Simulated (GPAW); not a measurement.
Consider rock-salt (TiN)1-x(TiC)x, x = 0.875.

```xyz
16
Lattice="0.0000 4.3170 4.3170 4.3170 0.0000 4.3170 4.3170 4.3170 0.0000" Properties=species:S:1:pos:R:3 pbc="T T T"
Ti    8.6317    8.6312    8.6314
C     2.1556    4.3162    4.3141
Ti    6.4742    6.4730    8.6305
C     4.3153    6.4742    4.3153
Ti    6.4740    8.6318    6.4735
C     4.3145    4.3168    6.4728
Ti    4.3148    6.4727    6.4725
C     6.4746    6.4736    6.4741
Ti    8.6317    6.4736    6.4743
C     2.1573    2.1570    2.1567
Ti    6.4729    4.3145    6.4716
C     4.3139    4.3166    2.1558
Ti    2.1563    2.1567    4.3129
N     4.3159    2.1572    4.3153
Ti    4.3136    4.3157    4.3126
C     6.4723    4.3159    4.3149
```

Absorber: atom 1, with 5 C at 2.16 Å and 1 N at 2.16 Å (octahedral). Method: GPAW, PBE, excited-electron core hole (neutral cell), 16-atom cell with 6.1 Å between holes, 6×6×6 k points, dipole transitions, Gaussian full width 0.94 eV up to 4 eV, rising linearly to 3.5 eV at 25 eV.

**Question.** Predict the near-edge structure at the Ti K edge.

Main maxima up to 29 eV above the zero (height): 3.4 eV (0.40), 5.4 eV (0.54), 14.2 eV (1.85) and 17.6 eV (2.38). A K edge sees empty p states. The first eV above the zero hold little dipole weight, as the lowest empty bands are of d character; the main edge, of 4p character, rises through 0.6 near 10 eV above the zero. The total-energy difference is 4983.65 eV. One term is added: -22.82 eV, since the hole is spin-paired here and a spin-polarised one costs that much less in the free atom (computed apart). The photon energy is then 4960.83 eV. The tabulated edge of the element is 4966 eV. The functional leaves an error of a few eV in such absolute values.

The Ti K spectrum (energy from the lowest empty level; intensity scaled to a mean of 1 over the first 20 eV):

| E (eV) | isotropic | ε ∥ x | ε ∥ y |
| --- | --- | --- | --- |
| -2.0 | 0.00 | 0.00 | 0.00 |
| -1.0 | 0.00 | 0.00 | 0.00 |
| 0.0 | 0.11 | 0.14 | 0.05 |
| 1.0 | 0.10 | 0.12 | 0.05 |
| 2.0 | 0.15 | 0.16 | 0.11 |
| 3.0 | 0.34 | 0.38 | 0.25 |
| 4.0 | 0.31 | 0.33 | 0.26 |
| 5.0 | 0.51 | 0.48 | 0.57 |
| 6.0 | 0.48 | 0.48 | 0.48 |
| 7.0 | 0.17 | 0.17 | 0.17 |
| 8.0 | 0.15 | 0.10 | 0.24 |
| 9.0 | 0.42 | 0.35 | 0.56 |
| 10.0 | 0.81 | 0.74 | 0.95 |
| 11.0 | 1.05 | 1.05 | 1.06 |
| 12.0 | 1.12 | 1.08 | 1.19 |
| 13.0 | 1.45 | 1.37 | 1.63 |
| 14.0 | 1.84 | 1.81 | 1.90 |
| 15.0 | 1.80 | 1.81 | 1.77 |
| 16.0 | 1.93 | 1.90 | 2.00 |
| 17.0 | 2.29 | 2.21 | 2.45 |
| 18.0 | 2.32 | 2.28 | 2.41 |
| 19.0 | 1.90 | 1.92 | 1.87 |
| 20.0 | 1.50 | 1.54 | 1.43 |
| 21.0 | 1.29 | 1.32 | 1.23 |
| 22.0 | 1.12 | 1.13 | 1.10 |
| 23.0 | 0.97 | 0.96 | 0.98 |
| 24.0 | 0.88 | 0.87 | 0.90 |
| 25.0 | 0.86 | 0.85 | 0.88 |
| 26.0 | 0.93 | 0.92 | 0.95 |
| 27.0 | 1.12 | 1.12 | 1.13 |
| 28.0 | 1.35 | 1.37 | 1.33 |
| 29.0 | 1.48 | 1.50 | 1.42 |

Quadrupole 1s→3d transitions, which feed the pre-edge, are not in the dipole spectrum. The holes are only 6.1 Å apart, so the shape is probably not converged with cell size; no larger cell was run here.

Run times and hardware (GPAW, PBE, Ti8C7N, 16 atoms, k-mesh 5×5×5, cutoff 500 eV), all on 4 MPI ranks of Arm Neoverse V1, shared host:

| run | spectrum's k-mesh | empty bands | core hole | wall time |
| --- | --- | --- | --- | --- |
| SCF | – | – | – | 4.3 min |
| core-level spectrum | 6×6×6 | 124 | XCH | 12 min |

[Banner, clock and machine lines of the logs are left out without a mark of their own.]

[Logs are printed without paths, hosts, clocks, repeated set-up lines and the standing remarks that a program may print on its own settings, such as how far it seeks lower states.]

[Hosts, paths, dates, database ids (printed as entryN), source tags and the programs' standing remarks are cut or masked in the printed files.]

[Lists of maxima count a maximum above −3 eV only where it reaches 4 % of the highest in the window and stands out from its surroundings by 2 % of it (1.5 % where it reaches 55 %); shoulders and weaker maxima are passed over, and of the rest the first, up to two pre-edge ones and the few strongest are named.]
